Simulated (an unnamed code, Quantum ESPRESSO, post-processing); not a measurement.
# Thickness dependence of 1T-SnS2, part 8 of 8

Aim: screening, gap and ionisation potential of 1T-SnS2 against the number of layers.

Quantum ESPRESSO 7.5; plane-wave DFT, PBEsol, GBRV ultrasoft pseudopotentials; geometry by the unnamed code with PAW datasets.

So far. Step 14 (Bands along a path, 2 layers: no field): Along this path the valence top lies between Γ and M and the conduction bottom at M. Step 20 (Electrostatic potential, 3 layers): The slope in the vacuum is 0.100 eV/Å for an applied 0.10 V/Å, as it should be.

## (21) Band structure, 3 layers: no field

Input file n3.f0.bands.in:

```
&control
  prefix = 'n3.f0.bands'
  outdir = './out'
  pseudo_dir = './pseudo'
  calculation = 'bands'
  tefield = .true.
  dipfield = .true.
/
&system
  ibrav = 0
  nat = 9
  ntyp = 2
  ecutwfc = 40
  ecutrho = 200
  occupations = 'smearing'
  smearing = 'fd'
  degauss = 0.004
  edir = 3
  emaxpos = 0.97
  eopreg = 0.04
  eamp = 0.0
  nbnd = 43
/
&electrons
  conv_thr = 1e-07
  mixing_beta = 0.4
  electron_maxstep = 120
  mixing_mode = 'local-TF'
/
ATOMIC_SPECIES
  S   32.0600  s_pbesol_v1.4.uspp.F.UPF
  Sn  118.7100  sn_pbesol_v1.4.uspp.F.UPF
CELL_PARAMETERS angstrom
  3.66795727618964 -0.00000000000000 -0.00000000000000
  -1.83397863809482 3.17654418117621 0.00000000000000
  -0.00000000000000 -0.00000000000000 29.04550052800000
ATOMIC_POSITIONS crystal
  S   0.666666666667 0.333333333333 0.248906475841
  Sn  -0.000000000000 0.000000000000 0.299934287229
  S   0.333333333333 0.666666666667 0.350875702609
  S   0.666666666667 0.333333333333 0.449088526757
  Sn  -0.000000000000 0.000000000000 0.499998784624
  S   0.333333333333 0.666666666667 0.550909046008
  S   0.666666666667 0.333333333333 0.649125538951
  Sn  0.000000000000 -0.000000000000 0.700066904333
  S   0.333333333333 0.666666666667 0.751094733649
K_POINTS crystal_b
4
  0.0000000000 0.0000000000 0.0000000000 12
  0.5000000000 0.0000000000 0.0000000000 12
  0.3333333333 0.3333333333 0.0000000000 12
  0.0000000000 0.0000000000 0.0000000000 1
```

The run is started by

```bash
> cp -r out/n3.f0.save out/n3.f0.bands.save
> cp out/n3.f0.xml out/n3.f0.bands.xml
> OMP_NUM_THREADS=1 mpirun -n 4 pw.x -nk 4 -in n3.f0.bands.in > n3.f0.bands.out
```

The log of the run:

```text
[banner, memory and clock lines left out]
Program PWSCF v.7.5 starts

          URL

     Presently no symmetry can be used with electric field

     Atomic positions and unit cell read from directory:
     ./out/n3.f0.bands.save/

     G-vector sticks info

     bravais-lattice index     =            0
     lattice parameter (alat)  =       6.9314  a.u.
     unit-cell volume          =    2283.7819 (a.u.)^3
     number of atoms/cell      =            9
     number of atomic types    =            2
     number of electrons       =        78.00
     number of Kohn-Sham states=           43
     kinetic-energy cutoff     =      40.0000  Ry
     charge density cutoff     =     200.0000  Ry
     Exchange-correlation= SLA  PW   PSX  PSC
                           (   1   4  10   8   0   0   0)

     celldm(1)=   6.931435  celldm(2)=   0.000000  celldm(3)=   0.000000
     celldm(4)=   0.000000  celldm(5)=   0.000000  celldm(6)=   0.000000

     crystal axes: (cart. coord. in units of alat)
               a(1) = (   1.000000  -0.000000  -0.000000 )
               a(2) = (  -0.500000   0.866025   0.000000 )
               a(3) = (  -0.000000  -0.000000   7.918713 )

     reciprocal axes: (cart. coord. in units 2 pi/alat)
               b(1) = (  1.000000  0.577350  0.000000 )
               b(2) = (  0.000000  1.154701  0.000000 )
               b(3) = (  0.000000  0.000000  0.126283 )

     PseudoPot. # 1 for S  read from file:
     ./pseudo/s_pbesol_v1.4.uspp.F.UPF
     Pseudo is Ultrasoft + core correction, Zval =  6.0
     Generated by new atomic code, or converted to UPF format
     Using radial grid of  907 points,  6 beta functions with:
                l(1) =   0
                l(2) =   0
                l(3) =   1
                l(4) =   1
                l(5) =   2
                l(6) =   2
     Q(r) pseudized with  8 coefficients,  rinner =    1.300   1.300   1.300
                                                       1.300   1.300

     PseudoPot. # 2 for Sn read from file:
     ./pseudo/sn_pbesol_v1.4.uspp.F.UPF
     Pseudo is Ultrasoft + core correction, Zval = 14.0
     Generated by new atomic code, or converted to UPF format
     Using radial grid of  891 points,  6 beta functions with:
                l(1) =   0
                l(2) =   0
                l(3) =   1
                l(4) =   1
                l(5) =   2
                l(6) =   2
     Q(r) pseudized with  8 coefficients,  rinner =    1.350   1.350   1.350
                                                       1.350   1.350

     atomic species   valence    mass     pseudopotential
     S                 6.00    32.06000     S ( 1.00)
     Sn               14.00   118.71000     Sn( 1.00)

     No symmetry found

   Cartesian axes

     site n.     atom                  positions (alat units)
         1        S      tau(   1) = (   0.5000000   0.2886751   1.9710189  )
         2        Sn     tau(   2) = (  -0.0000000   0.0000000   2.3750935  )
         3        S      tau(   3) = (  -0.0000000   0.5773503   2.7784839  )
         4        S      tau(   4) = (   0.5000000   0.2886751   3.5562031  )
         5        Sn     tau(   5) = (  -0.0000000   0.0000000   3.9593468  )
         6        S      tau(   6) = (  -0.0000000   0.5773503   4.3624906  )
         7        S      tau(   7) = (   0.5000000   0.2886751   5.1402388  )
         8        Sn     tau(   8) = (   0.0000000  -0.0000000   5.5436288  )
         9        S      tau(   9) = (  -0.0000000   0.5773503   5.9477035  )

     number of k points=    37  Fermi-Dirac smearing, width (Ry)=  0.0040
                       cart. coord. in units 2pi/alat
        k(    1) = (   0.0000000   0.0000000   0.0000000), wk =   0.0540541
        k(    2) = (   0.0416667   0.0240563   0.0000000), wk =   0.0540541
        k(    3) = (   0.0833333   0.0481125   0.0000000), wk =   0.0540541
        k(    4) = (   0.1250000   0.0721688   0.0000000), wk =   0.0540541
        k(    5) = (   0.1666667   0.0962250   0.0000000), wk =   0.0540541
        k(    6) = (   0.2083333   0.1202813   0.0000000), wk =   0.0540541
        k(    7) = (   0.2500000   0.1443376   0.0000000), wk =   0.0540541
        k(    8) = (   0.2916667   0.1683938   0.0000000), wk =   0.0540541
        k(    9) = (   0.3333333   0.1924501   0.0000000), wk =   0.0540541
        k(   10) = (   0.3750000   0.2165064   0.0000000), wk =   0.0540541
        k(   11) = (   0.4166667   0.2405626   0.0000000), wk =   0.0540541
        k(   12) = (   0.4583333   0.2646189   0.0000000), wk =   0.0540541
        k(   13) = (   0.5000000   0.2886751   0.0000000), wk =   0.0540541
        k(   14) = (   0.4861111   0.3127314   0.0000000), wk =   0.0540541
        k(   15) = (   0.4722222   0.3367877   0.0000000), wk =   0.0540541
        k(   16) = (   0.4583333   0.3608439   0.0000000), wk =   0.0540541
        k(   17) = (   0.4444444   0.3849002   0.0000000), wk =   0.0540541
        k(   18) = (   0.4305556   0.4089564   0.0000000), wk =   0.0540541
        k(   19) = (   0.4166667   0.4330127   0.0000000), wk =   0.0540541
        k(   20) = (   0.4027778   0.4570690   0.0000000), wk =   0.0540541
        k(   21) = (   0.3888889   0.4811252   0.0000000), wk =   0.0540541
        k(   22) = (   0.3750000   0.5051815   0.0000000), wk =   0.0540541
        k(   23) = (   0.3611111   0.5292377   0.0000000), wk =   0.0540541
        k(   24) = (   0.3472222   0.5532940   0.0000000), wk =   0.0540541
        k(   25) = (   0.3333333   0.5773503   0.0000000), wk =   0.0540541
        k(   26) = (   0.3055556   0.5292377   0.0000000), wk =   0.0540541
        k(   27) = (   0.2777778   0.4811252   0.0000000), wk =   0.0540541
        k(   28) = (   0.2500000   0.4330127   0.0000000), wk =   0.0540541
        k(   29) = (   0.2222222   0.3849002   0.0000000), wk =   0.0540541
        k(   30) = (   0.1944444   0.3367877   0.0000000), wk =   0.0540541
        k(   31) = (   0.1666667   0.2886751   0.0000000), wk =   0.0540541
        k(   32) = (   0.1388889   0.2405626   0.0000000), wk =   0.0540541
        k(   33) = (   0.1111111   0.1924501   0.0000000), wk =   0.0540541
        k(   34) = (   0.0833333   0.1443376   0.0000000), wk =   0.0540541
        k(   35) = (   0.0555556   0.0962250   0.0000000), wk =   0.0540541
        k(   36) = (   0.0277778   0.0481125   0.0000000), wk =   0.0540541
        k(   37) = (   0.0000000   0.0000000   0.0000000), wk =   0.0540541

     Dense  grid:   109183 G-vectors     FFT dimensions: (  32,  32, 250)

     Smooth grid:    77813 G-vectors     FFT dimensions: (  27,  27, 225)

     The potential is recalculated from file :
     ./out/n3.f0.bands.save/charge-density

[...]
3.4973   3.6586   6.5496

          k = 0.3889 0.4811 0.0000 (  9779 PWs)   bands (ev):

   -19.6536 -19.6486 -19.6482 -19.6042 -19.5995 -19.5991 -19.5574 -19.5537
   -19.5533 -19.5242 -19.5207 -19.5204 -19.5139 -19.5097 -19.5093 -10.2783
   -10.2300 -10.2079  -9.9216  -9.8853  -9.8808  -5.8109  -5.7847  -5.7821
    -3.0768  -2.8724  -2.6840  -2.4885  -2.3302  -2.1614  -1.6932  -1.5499
    -1.4942  -0.1226   0.1343   0.3288   0.5348   0.7333   0.9031   3.3123
     3.5825   3.8173   6.6143

          k = 0.3750 0.5052 0.0000 (  9771 PWs)   bands (ev):

   -19.6474 -19.6425 -19.6421 -19.6105 -19.6057 -19.6053 -19.5528 -19.5491
   -19.5487 -19.5280 -19.5245 -19.5241 -19.5148 -19.5105 -19.5101 -10.2145
   -10.1702 -10.1519  -9.9251  -9.8914  -9.8896  -5.8495  -5.8154  -5.8044
    -2.9766  -2.7705  -2.6099  -2.5787  -2.4275  -2.2412  -1.8939  -1.7289
    -1.6196  -0.1527   0.1285   0.3151   0.5357   0.7420   0.8989   3.3002
     3.6344   3.9389   6.6598

          k = 0.3611 0.5292 0.0000 (  9773 PWs)   bands (ev):

   -19.6412 -19.6363 -19.6359 -19.6168 -19.6120 -19.6117 -19.5480 -19.5444
   -19.5440 -19.5319 -19.5284 -19.5280 -19.5155 -19.5112 -19.5108 -10.1490
   -10.1095 -10.0958  -9.9403  -9.9084  -9.9080  -5.8846  -5.8435  -5.8249
    -2.8761  -2.6983  -2.6634  -2.4963  -2.4661  -2.2931  -2.0745  -1.8999
    -1.7606  -0.1386   0.1024   0.3277   0.5167   0.7633   0.8848   3.2818
     3.6603   4.0203   6.6450

          k = 0.3472 0.5533 0.0000 (  9765 PWs)   bands (ev):

   -19.6351 -19.6302 -19.6298 -19.6231 -19.6183 -19.6179 -19.5435 -19.5399
   -19.5395 -19.5357 -19.5322 -19.5318 -19.5161 -19.5118 -19.5114 -10.0838
   -10.0508 -10.0422  -9.9713  -9.9374  -9.9369  -5.9097  -5.8642  -5.8407
    -2.7911  -2.7439  -2.5753  -2.5285  -2.3690  -2.3188  -2.2134  -2.0387
    -1.8895  -0.0914   0.0496   0.3677   0.4776   0.7945   0.8613   3.2663
     3.6697   4.0639   6.6369

          k = 0.3333 0.5774 0.0000 (  9765 PWs)   bands (ev):

   -19.6291 -19.6291 -19.6245 -19.6242 -19.6240 -19.6236 -19.5394 -19.5394
   -19.5359 -19.5359 -19.5355 -19.5355 -19.5164 -19.5121 -19.5117 -10.0220
   -10.0219 -10.0078 -10.0076  -9.9657  -9.9652  -5.9191  -5.8722  -5.8472
    -2.7564  -2.7563  -2.5367  -2.5366  -2.3237  -2.3237  -2.2693  -2.0975
    -1.9500  -0.0217  -0.0216   0.4234   0.4234   0.8295   0.8296   3.2601
     3.6712   4.0765   6.6596

          k = 0.3056 0.5292 0.0000 (  9759 PWs)   bands (ev):

   -19.6397 -19.6348 -19.6344 -19.6181 -19.6133 -19.6129 -19.5463 -19.5427
   -19.5423 -19.5345 -19.5309 -19.5305 -19.5149 -19.5107 -19.5103 -10.1794
   -10.1376 -10.1217  -9.9213  -9.8885  -9.8876  -5.8745  -5.8320  -5.8119
    -2.8658  -2.7215  -2.6260  -2.5207  -2.4214  -2.2752  -2.1015  -1.9234
    -1.7634  -0.1871   0.1307   0.3141   0.5331   0.7616   0.8913   3.2880
     3.6749   4.0444   6.5628

          k = 0.2778 0.4811 0.0000 (  9793 PWs)   bands (ev):

   -19.6474 -19.6425 -19.6421 -19.6085 -19.6037 -19.6034 -19.5519 -19.5483
   -19.5479 -19.5343 -19.5305 -19.5302 -19.5114 -19.5074 -19.5070 -10.4065
   -10.3511 -10.3216  -9.8752  -9.8276  -9.8124  -5.7332  -5.6995  -5.6892
    -2.9720  -2.8156  -2.6472  -2.4865  -2.3020  -2.1821  -1.7916  -1.6125
    -1.4436  -0.3321   0.0724   0.4320   0.5194   0.7914   0.9203   3.3688
     3.6971   3.9857   6.4683

          k = 0.2500 0.4330 0.0000 (  9797 PWs)   bands (ev):

   -19.6516 -19.6467 -19.6463 -19.6006 -19.5959 -19.5955 -19.5560 -19.5523
   -19.5520 -19.5366 -19.5327 -19.5323 -19.5090 -19.5051 -19.5047 -10.6826
   -10.6162 -10.5752  -9.8841  -9.8145  -9.7779  -5.5026  -5.4756  -5.4724
    -2.9618  -2.8315  -2.6880  -2.2412  -2.1144  -2.0962  -1.4446  -1.2696
    -1.0939  -0.3920  -0.0457   0.4102   0.6406   0.8910   0.9053   3.4868
     3.7380   3.9326   6.4306

          k = 0.2222 0.3849 0.0000 (  9803 PWs)   bands (ev):

   -19.6520 -19.6471 -19.6468 -19.5946 -19.5899 -19.5896 -19.5584 -19.5547
   -19.5543 -19.5396 -19.5356 -19.5352 -19.5098 -19.5059 -19.5055 -10.9828
   -10.9084 -10.8589  -9.9457  -9.8528  -9.7936  -5.2073  -5.1810  -5.1786
    -2.8173  -2.7167  -2.5941  -2.0463  -1.9513  -1.9223  -1.0912  -0.9236
    -0.7391  -0.3212  -0.0871   0.3159   0.7762   0.9007   0.9665   3.6235
     3.7894   3.8954   6.4572

          k = 0.1944 0.3368 0.0000 (  9811 PWs)   bands (ev):

   -19.6488 -19.6440 -19.6437 -19.5907 -19.5861 -19.5858 -19.5590 -19.5552
   -19.5548 -19.5425 -19.5384 -19.5381 -19.5141 -19.5103 -19.5099 -11.2845
   -11.2046 -11.1493 -10.0506  -9.9364  -9.8560  -4.8868  -4.8499  -4.8381
    -2.5455  -2.4777  -2.3630  -1.9900  -1.7473  -1.6543  -0.7538  -0.5931
    -0.3969  -0.1299  -0.0115   0.2855   0.7040   0.9979   1.0315   3.7649
     3.8472   3.8797   6.5032

          k = 0.1667 0.2887 0.0000 (  9771 PWs)   bands (ev):

   -19.6428 -19.6381 -19.6377 -19.5892 -19.5847 -19.5843 -19.5578 -19.5541
   -19.5537 -19.5451 -19.5410 -19.5406 -19.5212 -19.5174 -19.5170 -11.5699
   -11.4862 -11.4272 -10.1836 -10.0516  -9.9533  -4.6027  -4.5268  -4.4810
    -2.1672  -2.1491  -2.0072  -1.8353  -1.5645  -1.3643  -0.4549  -0.2905
    -0.0797   0.1255   0.1624   0.3458   0.6023   0.9880   1.1396   3.8810
     3.9131   3.9152   6.4759

          k = 0.1389 0.2406 0.0000 (  9737 PWs)   bands (ev):

   -19.6350 -19.6304 -19.6300 -19.5901 -19.5857 -19.5853 -19.5553 -19.5514
   -19.5510 -19.5478 -19.5435 -19.5431 -19.5293 -19.5255 -19.5251 -11.8260
   -11.7400 -11.6785 -10.3277 -10.1816 -10.0692  -4.4067  -4.2588  -4.1469
    -1.7791  -1.7146  -1.5497  -1.4857  -1.3078  -1.0746  -0.2260  -0.0237
     0.2058   0.3463   0.3830   0.4884   0.5683   0.9547   1.1985   3.9328
     3.9870   4.0329   6.3092

          k = 0.1111 0.1925 0.0000 (  9717 PWs)   bands (ev):

   -19.6266 -19.6221 -19.6217 -19.5931 -19.5887 -19.5884 -19.5518 -19.5516
   -19.5477 -19.5474 -19.5473 -19.5470 -19.5355 -19.5317 -19.5313 -12.0442
   -11.9565 -11.8935 -10.4668 -10.3104 -10.1876  -4.3110  -4.0763  -3.8733
    -1.3352  -1.2333  -1.0241  -0.9877  -0.9209  -0.7532  -0.1069   0.1969
     0.4393   0.4631   0.5880   0.6718   0.6911   0.9293   1.2141   4.0115
     4.0494   4.0877   6.0446

          k = 0.0833 0.1443 0.0000 (  9705 PWs)   bands (ev):

   -19.6188 -19.6145 -19.6141 -19.5975 -19.5933 -19.5929 -19.5573 -19.5528
   -19.5524 -19.5475 -19.5435 -19.5431 -19.5385 -19.5346 -19.5342 -12.2185
   -12.1299 -12.0658 -10.5880 -10.4244 -10.2942  -4.2864  -3.9759  -3.6795
    -0.8039  -0.7773  -0.4704  -0.4531  -0.4414  -0.3660  -0.0388   0.3541
     0.5679   0.6448   0.7110   0.8379   0.8454   0.9529   1.1973   3.9768
     4.0444   4.0971   5.7136

          k = 0.0556 0.0962 0.0000 (  9659 PWs)   bands (ev):

   -19.6127 -19.6085 -19.6081 -19.6024 -19.5982 -19.5978 -19.5622 -19.5578
   -19.5574 -19.5436 -19.5396 -19.5395 -19.5392 -19.5355 -19.5352 -12.3453
   -12.2560 -12.1913 -10.6813 -10.5129 -10.3780  -4.2947  -3.9314  -3.5611
    -0.4886  -0.2528  -0.0227  -0.0124   0.0648   0.1126   0.2093   0.4453
     0.7089   0.7843   0.7865   0.9443   0.9532   1.0121   1.1538   3.6737
     3.9164   4.1349   5.2930

          k = 0.0278 0.0481 0.0000 (  9617 PWs)   bands (ev):

   -19.6088 -19.6061 -19.6046 -19.6043 -19.6020 -19.6016 -19.5654 -19.5609
   -19.5605 -19.5408 -19.5398 -19.5368 -19.5365 -19.5358 -19.5354 -12.4221
   -12.3325 -12.2675 -10.7399 -10.5689 -10.4313  -4.3091  -3.9160  -3.5007
    -0.4305   0.1492   0.3661   0.3882   0.4479   0.4781   0.4859   0.5394
     0.8524   0.8789   0.9179   0.9760   1.0019   1.0426   1.0770   3.3174
     3.7185   4.1020   4.9214

          k = 0.0000 0.0000 0.0000 (  9645 PWs)   bands (ev):

   -19.6075 -19.6075 -19.6034 -19.6034 -19.6030 -19.6030 -19.5664 -19.5619
   -19.5615 -19.5399 -19.5399 -19.5358 -19.5358 -19.5354 -19.5354 -12.4479
   -12.3582 -12.2931 -10.7599 -10.5881 -10.4496  -4.3153  -3.9126  -3.4825
    -0.4272   0.2596   0.5440   0.5440   0.5964   0.5964   0.6307   0.6307
     0.9167   0.9167   0.9909   0.9909   1.0040   1.0329   1.0329   3.1486
     3.6182   4.0690   4.7692

     XML data file, pseudopotentials, collected wavefunctions

[key lines of the parts left out:]
Dipole field         -0.0000 Ry au,
```

Numbers from this step:

* dipole along the normal: -4.16e-5 e·Å
* valence top, on the run's zero: 1.214 eV
* conduction bottom, on the run's zero: 2.583 eV
* gap by band count: 1.369 eV

Band numbers count within the set of bands kept for display. Electronic bands along the path, in eV, zero at the highest filled level of the SCF mesh; v1 is the highest filled band, c1 the lowest empty one:

```
  point     v4     v3     v2     v1    c1    c2    c3    c4
      Γ  -0.21  -0.19  -0.16  -0.16  1.95  2.42  2.87  3.57
halfway  -0.32  -0.18  -0.14  -0.08  2.16  2.42  2.63  4.61
      M  -0.60  -0.55  -0.38  -0.25  1.39  1.40  1.60  4.43
halfway  -0.81  -0.69  -0.46  -0.31  2.08  2.18  2.27  5.26
      K  -0.77  -0.77  -0.37  -0.37  2.06  2.47  2.88  5.46
halfway  -0.85  -0.59  -0.21  -0.06  2.68  2.72  2.72  5.28
      Γ  -0.21  -0.19  -0.16  -0.16  1.95  2.42  2.87  3.57
```

Along this path the valence top lies between K and Γ and the conduction bottom near M.

## (22) Polarisability from the dipole between 0 and 0.1 V/A, 3 layers

This step gave:

- change of slope in the vacuum: 0.09999 eV/Å
- polarisability a cell: 13.70 Å³
- sheet polarisability 4πα/A: 14.78 Å

Change of the potential energy, second field less first against z:

```
z (Å)  change of the potential energy, second field less first (eV)
    0                                                        -0.356
    1                                                        -0.613
    2                                                        -0.513
    3                                                        -0.413
    4                                                        -0.313
    5                                                        -0.215
    6                                                        -0.130
    7                                                       -0.0934
    8                                                       -0.0882
    9                                                       -0.0791
   10                                                       -0.0753
   11                                                       -0.0617
   12                                                       -0.0267
   13                                                      -0.00760
   14                                                      -0.00464
   15                                                       0.00438
   16                                                       0.00733
   17                                                        0.0254
   18                                                        0.0607
   19                                                        0.0750
   20                                                        0.0786
   21                                                        0.0880
   22                                                        0.0928
   23                                                         0.128
   24                                                         0.211
   25                                                         0.309
   26                                                         0.409
   27                                                         0.509
   28                                                         0.609
```

## (23) The series side by side

All levels:

```
   level  sheet polarisability (Å)  gap without a field (eV)  vacuum over the valence top of the mesh (eV)
 1 layer                     4.763                     1.491                                         6.832
2 layers                     9.797                     1.427                                         6.734
3 layers                     14.78                     1.369                                          6.68
```

## (24) The arithmetic

From 2 to 3 layers, over the growth of the distance between the outermost mean planes: (14.781 − 9.797) Å / 5.812 Å = 0.858 = 1 − 1/ε, so ε = 7.0.

## (25) Outcome

```yaml
4pi_alpha_a_of_1_layer: 4.76 Å
gap_along_the_path_1_layer: 1.49 eV
kohn_sham_ionisation_potential_1_layer: 6.83 eV
4pi_alpha_a_of_2_layers: 9.80 Å
gap_along_the_path_2_layers: 1.43 eV
kohn_sham_ionisation_potential_2_layers: 6.73 eV
4pi_alpha_a_of_3_layers: 14.78 Å
gap_along_the_path_3_layers: 1.37 eV
kohn_sham_ionisation_potential_3_layers: 6.66 eV
```

In words: The sheet polarisability 4πα/A grows as 4.76, 9.80 and 14.78 Å for 1, 2 and 3 layers (PBEsol, GBRV ultrasoft). The last layer adds 5.81 Å between the outermost mean planes and 4.98 Å of 4πα/A; 1 − 1/ε = 0.858 gives ε = 7.0 along the normal for the stacked crystal at this spacing. The gap runs 1.49, 1.43 and 1.37 eV, falling with each layer as bands that reach between the layers split. The single layer was relaxed under plain PBE (a = 3.703 Å), the stacks with a dispersion correction (a = 3.667 Å for two layers), so the first step mixes stacking with a strain of -1.0 %. The nearest atoms of neighbouring layers lie 3.55 Å apart. With 1 − 1/ε so near one, ε is touchy: 0.1 Å more spacing would give ε = 6.4. On the path the edges lie as follows: between Γ and M to M for 1, between Γ and M to M for 2 and between K and Γ to near M for 3 (valence top to conduction bottom, by number of layers). One stacking was chosen. The ions are clamped in the field. Semilocal gaps are too small and shrink less with thickness than quasiparticle gaps, which also feel the screening by neighbours. Spin-orbit coupling is left out; depending on the atoms that carry the levels of interest, it can split and shift them by tens to hundreds of meV.

[Logs are printed without paths, hosts, clocks, repeated set-up lines and the standing remarks that a program may print on its own settings, such as how far it seeks lower states.]

[Hosts, paths, dates, database ids (printed as entryN), source tags and the programs' standing remarks are cut or masked in the printed files.]

[Maps of the electrostatic potential energy from the unnamed code leave out the sawtooth potential of an applied field or a dipole correction, so their vacuum need not be flat; planar profiles and work functions include it.]
